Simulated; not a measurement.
# Transmission past a defect: (2,2) SiC nanotube, vacancy of one C, part 4 of 5

Wanted: the relaxed defect and the transmission past it, beside the channels of the perfect wire.

DFT PBE, plane waves, PAW; relaxation of a wire's period (the session's first sound run).

So far. Step 3 (The wire at its relaxed period): At the computed energy nearest the Fermi level there are 0 channels a spin, and the thermal average gives 8.4e-13 G₀; the gap is 1.51 eV. Step 4 (Relaxation of the scattering region): The largest force component on a free atom ends at 0.058 eV/Å, under the limit of 0.06.  8 atoms of the wire itself, hydrogen apart, moved by over 0.45 Å, up to 1.24 Å.

**5. Transmission**

This step: DFT PBE, plane waves, PAW; transmission of a junction in a wire.

The cell is now read as a scatterer between two semi-infinite leads, named by two sites one period apart. The scattering states in its self-consistent potential are matched to the leads' states at each energy. One point across is taken, as for a wire in vacuum.

Input file input.yaml:

```yaml
crystal:
  lattice:
    - [10.219, 0.0, 0.0]
    - [0.0, 10.219, 0.0]
    - [0.0, 0.0, 28.4377186881]
  atoms:
    - { symbol: Si, position: [0.347179671, 0.460975249, 0.0] }
    - { symbol: C, position: [0.456784494, 0.321536006, 0.0] }
    - { symbol: C, position: [0.543181078, 0.678429566, 0.0] }
    - { symbol: Si, position: [0.6527859, 0.538990323, 0.0] }
    - { symbol: C, position: [0.321536006, 0.543181078, 0.055555556] }
    - { symbol: Si, position: [0.460975249, 0.6527859, 0.055555556] }
    - { symbol: Si, position: [0.538990323, 0.347179671, 0.055555556] }
    - { symbol: C, position: [0.678429566, 0.456784494, 0.055555556] }
    - { symbol: Si, position: [0.347179671, 0.460975249, 0.111111111] }
    - { symbol: C, position: [0.456784494, 0.321536006, 0.111111111] }
    - { symbol: C, position: [0.543181078, 0.678429566, 0.111111111] }
    - { symbol: Si, position: [0.6527859, 0.538990323, 0.111111111] }
    - { symbol: C, position: [0.321536006, 0.543181078, 0.166666667] }
    - { symbol: Si, position: [0.460975249, 0.6527859, 0.166666667] }
    - { symbol: Si, position: [0.538990323, 0.347179671, 0.166666667] }
    - { symbol: C, position: [0.678429566, 0.456784494, 0.166666667] }
    - { symbol: Si, position: [0.347179671, 0.460975249, 0.222222222] }
    - { symbol: C, position: [0.456784494, 0.321536006, 0.222222222] }
    - { symbol: C, position: [0.543181078, 0.678429566, 0.222222222] }
    - { symbol: Si, position: [0.6527859, 0.538990323, 0.222222222] }
    - { symbol: C, position: [0.321536006, 0.543181078, 0.277777778] }
    - { symbol: Si, position: [0.460975249, 0.6527859, 0.277777778] }
    - { symbol: Si, position: [0.538990323, 0.347179671, 0.277777778] }
    - { symbol: C, position: [0.678429566, 0.456784494, 0.277777778] }
    - { symbol: Si, position: [0.3452231162, 0.4505579723, 0.3304454012] }
    - { symbol: C, position: [0.4542928889, 0.3113359655, 0.3308056958] }
    - { symbol: C, position: [0.5366032958, 0.6745411159, 0.3357015595] }
    - { symbol: Si, position: [0.6505825031, 0.5409388969, 0.3330000808] }
    - { symbol: C, position: [0.344529428, 0.5055193946, 0.3906382404] }
    - { symbol: Si, position: [0.4927668565, 0.6176887153, 0.3970915356] }
    - { symbol: Si, position: [0.4995941353, 0.3541273399, 0.3905656729] }
    - { symbol: C, position: [0.6361562548, 0.4814241837, 0.3946350968] }
    - { symbol: Si, position: [0.3220180027, 0.4170700074, 0.4445769484] }
    - { symbol: C, position: [0.4413974393, 0.282559141, 0.4445741959] }
    - { symbol: Si, position: [0.7581678348, 0.479689158, 0.444610384] }
    - { symbol: C, position: [0.3474822918, 0.5022658742, 0.4991363128] }
    - { symbol: Si, position: [0.4942513176, 0.6168642151, 0.4916393083] }
    - { symbol: Si, position: [0.4976459383, 0.3547042839, 0.4989567039] }
    - { symbol: C, position: [0.6362095988, 0.4805239786, 0.4945310427] }
    - { symbol: Si, position: [0.3464615948, 0.4511966588, 0.5599996287] }
    - { symbol: C, position: [0.4552808488, 0.3111547233, 0.5590688909] }
    - { symbol: C, position: [0.5381050772, 0.6743958193, 0.5529006858] }
    - { symbol: Si, position: [0.649813672, 0.538262903, 0.5563724383] }
    - { symbol: C, position: [0.3188257437, 0.5468833605, 0.6119478352] }
    - { symbol: Si, position: [0.4586027922, 0.6569615014, 0.6098947862] }
    - { symbol: Si, position: [0.5442080852, 0.338899455, 0.6119508123] }
    - { symbol: C, position: [0.6803800615, 0.453627934, 0.611185715] }
    - { symbol: Si, position: [0.347179671, 0.460975249, 0.666666667] }
    - { symbol: C, position: [0.456784494, 0.321536006, 0.666666667] }
    - { symbol: C, position: [0.543181078, 0.678429566, 0.666666667] }
    - { symbol: Si, position: [0.6527859, 0.538990323, 0.666666667] }
    - { symbol: C, position: [0.321536006, 0.543181078, 0.722222222] }
    - { symbol: Si, position: [0.460975249, 0.6527859, 0.722222222] }
    - { symbol: Si, position: [0.538990323, 0.347179671, 0.722222222] }
    - { symbol: C, position: [0.678429566, 0.456784494, 0.722222222] }
    - { symbol: Si, position: [0.347179671, 0.460975249, 0.777777778] }
    - { symbol: C, position: [0.456784494, 0.321536006, 0.777777778] }
    - { symbol: C, position: [0.543181078, 0.678429566, 0.777777778] }
    - { symbol: Si, position: [0.6527859, 0.538990323, 0.777777778] }
    - { symbol: C, position: [0.321536006, 0.543181078, 0.833333333] }
    - { symbol: Si, position: [0.460975249, 0.6527859, 0.833333333] }
    - { symbol: Si, position: [0.538990323, 0.347179671, 0.833333333] }
    - { symbol: C, position: [0.678429566, 0.456784494, 0.833333333] }
    - { symbol: Si, position: [0.347179671, 0.460975249, 0.888888889] }
    - { symbol: C, position: [0.456784494, 0.321536006, 0.888888889] }
    - { symbol: C, position: [0.543181078, 0.678429566, 0.888888889] }
    - { symbol: Si, position: [0.6527859, 0.538990323, 0.888888889] }
    - { symbol: C, position: [0.321536006, 0.543181078, 0.9444444445] }
    - { symbol: Si, position: [0.460975249, 0.6527859, 0.9444444445] }
    - { symbol: Si, position: [0.538990323, 0.347179671, 0.9444444445] }
    - { symbol: C, position: [0.678429566, 0.456784494, 0.9444444445] }
kpoints:
  mp_grid: { grid: [1, 1, 3] }
scf:
  occupations: { method: fermi_dirac, width: 0.05 }
hamiltonian:
  xc: pbe
output:
  transmission:
    e_range: [-1.26, 1.26]
    de: 0.035
    kmesh: [1, 1]
    reduced_basis: true
    leads: [[63, 0]]
  dos: { projected: true, e_range: [-4, 3] }
  write_potential: true
  write_density: true
  volumetric_format: npy
  elf: true
basis:
  ecutwfc: "350 eV"
```

The run is started by

```
$ dft run input.yaml --threads 4 --pin off --max-ram 16384MiB --backend cpu --events-out ev --progress --plain --runs-dir out
```

Numbers of over 12 decimals in the logs are rounded to 6 here.

Log:

```text
[...]
Crystal: 71 atoms, lattice volume = 2969.693 Å³
Basis set: ecut = 350 eV, 44143 PW (Γ)
Bands: 213, of which v1, the nominal top of the filled ones, is band 142 counted from 1 (141 counted from 0)
Symmetry: 1 space group operations
[...]
k-points: 2 of 3 (time reversal used)
[...]
SCF iter   1: F=—  HF=-31616.694457 eV  |F-HF|=—  |Δ(HF+E_count)|=         —  Δρ=3.54e-3  dr2=3.59e-1  ethr=1.77e-3  ⟨swp⟩=7.5  Hψ=2371  notcnv=0  defer=82
[...]
SCF iter  10: F=-31616.688354 eV  HF=-31616.688354 eV  |F-HF|=9.75e-10  |Δ(HF+E_count)|=   4.58e-8  Δρ=6.47e-7  dr2=1.61e-8  ethr=3.52e-11  ⟨swp⟩=29.0  Hψ=3116  notcnv=0
SCF 1 converged in 10 iterations: F = -31616.688354 eV  dr2 = 1.61e-8
[...]
transmission: 33 of 198 steps passed
transmission: 66 of 198 steps passed
[...]
transmission: 198 of 198 steps passed
WARN: The output density's exchange-correlation potential varies sharply where the density is thin. Do not read a vacuum level from v_tot or v_xc, or from such a field of the output density. On a cell that repeats whose density bears no net charge and no dipole along the vacuum's axis use v_es (v_loc + v_h of the components); under efield.dipole_correction with no amplitude use v_es + v_field, which holds any externa [...]
Second SCF, for the conductance: iteration 1, dr2 1.144e-7 eV
Second SCF, for the conductance: iteration 2, dr2 4.392e-8 eV
Second SCF, for the conductance: iteration 3, dr2 8.791e-9 eV
transmission: 33 of 198 steps passed
transmission: 66 of 198 steps passed
[...]
transmission: 198 of 198 steps passed
SCF converged after 10 iterations
Free energy (F): -31616.688354 eV
[...]
Internal energy: -31616.688330 eV  (E = F + TS)
E sigma→0 (E₀):  -31616.688342 eV
Entropy (-TS):   -0.000024 eV (-0.000 meV/atom)
Fermi energy:    -0.771040 eV
[...]
--- Band table (eV) ---
  k-point 0: bands = [... 138 lower, -1.7899, -1.6410, -1.5517, -1.3539, -0.1819, 0.0309, 0.0686, 0.2158, ... 67 higher]
  k-point 1: bands = [... 138 lower, -1.6957, -1.6575, -1.5839, -1.3493, -0.1955, 0.0489, 0.0951, 0.2655, ... 67 higher]
--- Transmission ---
  basis      : 761 plane waves across, 33 finite elements along
  points     : 1, standing for a mesh of 1 x 1
[...]
crystal 0  : Si4C4, at the sites [63, 0], period 3.1597 Å, over 18.96 Å; its Hamiltonian steps by up to 5.5 meV
[...]
filled         : 24.7 meV over the level at which it is neutral
    channels       : 0.000000e0 a spin
[...]
slowest decay  : 0.2817 /Å at (0.0000, 0.0000)
  junction   : crystal 0 to crystal 0, -0.09 to 25.19 Å
    transmission   : 0.000000e0 a spin
    error estimate : 0.000000e0 a spin from the reduction of the transverse basis, at the most 1.612251e-3 at -1.260000 eV
    conductance    : 1.2555e1 S/m² at 300 K (1.2557e1 on every other energy)
    error estimate : 0.0 % from the energy spacing and 0.0 % from band edges of the leads and from resonances (wavevectors taken as independent; lower de), 0.4 % from the reduction of the transverse basis, 39.7 % from the steps of its leads' Hamiltonians or their offsets (lay more layers), 39.7 % from the distance to neutral
    resistance     : 6.8625e10 Ω µm² beyond half of each lead's own
```

The job ended after 17 min (4 threads of Arm Neoverse V1, shared host; peak memory 4.9 GiB; 29 min of CPU time).

Numbers from this step:

```
transmission at the energy nearest the Fermi level, one spin    : 0
step of the lead's Hamiltonian                                  : 5.5 meV
slowest decay in the lead at the energy nearest the Fermi level : 0.2817 Å⁻¹
conductance of the junction                                     : 1.69e-13 G₀
```

Table of transmission, one spin by energy, zero at the Fermi level:

energy (eV), transmission, one spin and a bar:
```
    -1.26       2.05 ##############################
    -1.19       1.45 #####################
    -1.12       1.38 ####################
    -1.05       1.21 ##################
    -0.98       1.08 ################
    -0.91       1.00 ###############
    -0.84       0.99 ###############
    -0.77       0.00 
    -0.70       0.00 
    -0.63       0.00 
    -0.59       0.00 
    -0.53       0.00 
    -0.46       0.00 
    -0.39       0.00 
    -0.32       0.00 
    -0.24       0.00 
    -0.17       0.00 
    -0.10       0.00 
    -0.04       0.00 
     0.00       0.00 
     0.04       0.00 
     0.10       0.00 
     0.17       0.00 
     0.24       0.00 
     0.32       0.00 
     0.39       0.00 
     0.46       0.00 
     0.53       0.00 
     0.59       0.00 
     0.63       0.00 
     0.70       0.00 
     0.77       0.27 ####
     0.84       0.53 ########
     0.91       0.72 ##########
     0.98       0.95 ##############
     1.05       1.30 ###################
     1.08       1.40 ####################
     1.12       1.28 ###################
     1.19       1.30 ###################
     1.26       1.79 ##########################
```

Open channels of the lead, one spin against energy, zero at the Fermi level:

energy (eV), open channels of the lead, one spin and a bar:
```
   -1.190       2.00 ####################
   -1.085       2.00 ####################
   -1.015       2.00 ####################
   -0.910       2.00 ####################
   -0.805       2.00 ####################
   -0.700       0.00 
   -0.595       0.00 
   -0.490       0.00 
   -0.385       0.00 
   -0.315       0.00 
   -0.210       0.00 
   -0.105       0.00 
    0.000       0.00 
    0.105       0.00 
    0.210       0.00 
    0.315       0.00 
    0.385       0.00 
    0.490       0.00 
    0.595       0.00 
    0.700       0.00 
    0.805       2.00 ####################
    0.910       2.00 ####################
    1.015       2.00 ####################
    1.085       2.00 ####################
    1.190       3.00 ##############################
```

Projected DOS an atom over height of the atomic layer and energy from the Fermi level.  broadened by a Gaussian of 0.15 eV, since few k-points sample the long cell.

Values in states/eV, 12 rows by 16 columns, each cell a mean:
```
0.31 0.31 0.32 0.35 0.32 0.33 0.29 0.90 0.28 0.34 0.39 0.36 0.31 0.30 0.30 0.29
0.22 0.22 0.20 0.18 0.15 0.16 0.15 0.40 0.14 0.18 0.18 0.20 0.22 0.22 0.22 0.23
0.02 0.01 0.02 0.02 0.02 0.05 0.04 0.26 0.03 0.05 0.02 0.02 0.02 0.01 0.01 0.01
0.00 0.00 0.00 0.00 0.00 0.00 0.01 0.03 0.01 0.00 0.00 0.00 0.00 0.00 0.00 0.00
0.07 0.07 0.06 0.05 0.08 0.11 0.17 0.46 0.17 0.13 0.10 0.06 0.06 0.07 0.07 0.07
0.34 0.34 0.34 0.34 0.29 0.32 0.28 0.66 0.26 0.33 0.29 0.36 0.35 0.35 0.34 0.34
0.49 0.47 0.50 0.50 0.46 0.47 0.31 0.59 0.29 0.44 0.42 0.48 0.51 0.46 0.48 0.48
0.50 0.52 0.47 0.49 0.63 0.57 0.40 0.32 0.39 0.55 0.63 0.48 0.46 0.53 0.51 0.51
0.48 0.48 0.51 0.49 0.40 0.48 0.44 0.35 0.44 0.52 0.45 0.48 0.52 0.48 0.47 0.49
0.22 0.19 0.21 0.22 0.23 0.31 0.39 0.37 0.40 0.32 0.23 0.23 0.20 0.20 0.22 0.16
0.31 0.35 0.31 0.33 0.34 0.47 0.52 0.49 0.54 0.49 0.34 0.33 0.32 0.35 0.32 0.36
0.57 0.57 0.57 0.57 0.52 0.50 0.52 0.50 0.52 0.49 0.52 0.57 0.59 0.57 0.57 0.53
```
Columns: height of the atomic layer (Å) from 0 to 26.9 (not evenly spaced); rows upwards: energy from the Fermi level (eV) from -3.98 to 1.47.

ELF in the ca plane at fractional y = 0.461, with atoms of Si and C within 0.2 Å of it. It is the smooth field of the valence electrons, not physical close to the nuclei.

Ten even steps from '0' (0.00) to '9' (1.00), each cell a mean:
```
00000000000000000000000000000013789998520000
00000000000000000000000000000026999999840000
00012110000112100000122110000016999999830000
01244431001344421001344421000014899999720000
12567653113567652113667653110013688887510011
25788875335788875236788875333334654546533333
47875787447875787458865887457767873268876764
37851488448841587358721687468866885478757874
36764677337764676347755775368742674367426874
24567764334677654235677654245666652146666653
22345532222355432222355432112467631025775322
22223222222223222222222222211244310012443111
43222123443211223442212223322244311112343223
44332233443322334443323334334566532224676433
22555553223555552224555542136777763257777752
33776774334776773325766763348866883268757872
26887787337877786247877884268877884279867884
46776777557776776457766776467767886578766775
34555555335555554345555555445445666666544444
11233332112233321112333322212222344443322211
00011110000111110000111110000000111111000000
00000000000000000000000000000000000000000000
00000000000000000000000000000000000000000000
00000000000000000000000000000000123321000000
```
Columns run along c (16.0 Å, from fractional 0.00 to 0.56 of the cell), rows up along a (10.2 Å). Atoms in or near the plane, at fractional coordinates: Si at (0.00, 0.35), C at (0.06, 0.68), Si at (0.11, 0.35), C at (0.17, 0.68), Si at (0.22, 0.35), C at (0.28, 0.68), Si at (0.33, 0.35), Si at (0.44, 0.76), C at (0.49, 0.64), Si at (0.56, 0.35).

Electrostatic potential energy in the ca plane at fractional y = 0.461, with atoms of Si and C within 0.2 Å of it. With pseudopotentials it is smooth inside the atoms' cores, unlike the true potential.

Ten even steps from '0' (-56 eV) to '9' (4 eV), each cell a mean:
```
99999999999999999999999999999999999999999999
99999999999999999999999999999999999999999999
99999999999999999999999999999999999999999999
99999999999999999999999999999999987789999999
99999999999999999999999999999999852147999999
99998999999998999999988999999999830016899999
88852388888832588888732688889988851137889988
67710067667600177677500377678743576677336886
67752377667742477667632677678610288986003876
78888888778888888778888888788743589997336887
88988899889988898889888898889887899998878888
99988899999988899999988899999888899998888899
89999999889999999889999998889888899998888898
57899987667899987567899886678888888888888886
02689873003789872014899851037766776568656751
00588872001788860003788730006633652146414730
03788874114788873015888851037766752137757851
67899987667999987668999986678999875568999986
89999999889999999899999999899999998889999999
99999999999999999999999999999999999999999999
99999999999999999999999999999999999999999999
99999999999999999999999999999999999999999999
99999999999999999999999999999999999999999999
99999999999999999999999999999999999999999999
```
Columns run along c (16.0 Å, from fractional 0.00 to 0.56 of the cell; values clipped at the 3rd and 97th percentile), rows up along a (10.2 Å). Atoms in or near the plane, at fractional coordinates: Si at (0.00, 0.35), C at (0.06, 0.68), Si at (0.11, 0.35), C at (0.17, 0.68), Si at (0.22, 0.35), C at (0.28, 0.68), Si at (0.33, 0.35), Si at (0.44, 0.76), C at (0.49, 0.64), Si at (0.56, 0.35).

(Part 4 of 5 ends here.)

[Logs are printed without paths, hosts, clocks, repeated set-up lines and the standing remarks that a program may print on its own settings, such as how far it seeks lower states.]

[Hosts, paths, dates, database ids (printed as entryN), source tags and the programs' standing remarks are cut or masked in the printed files.]
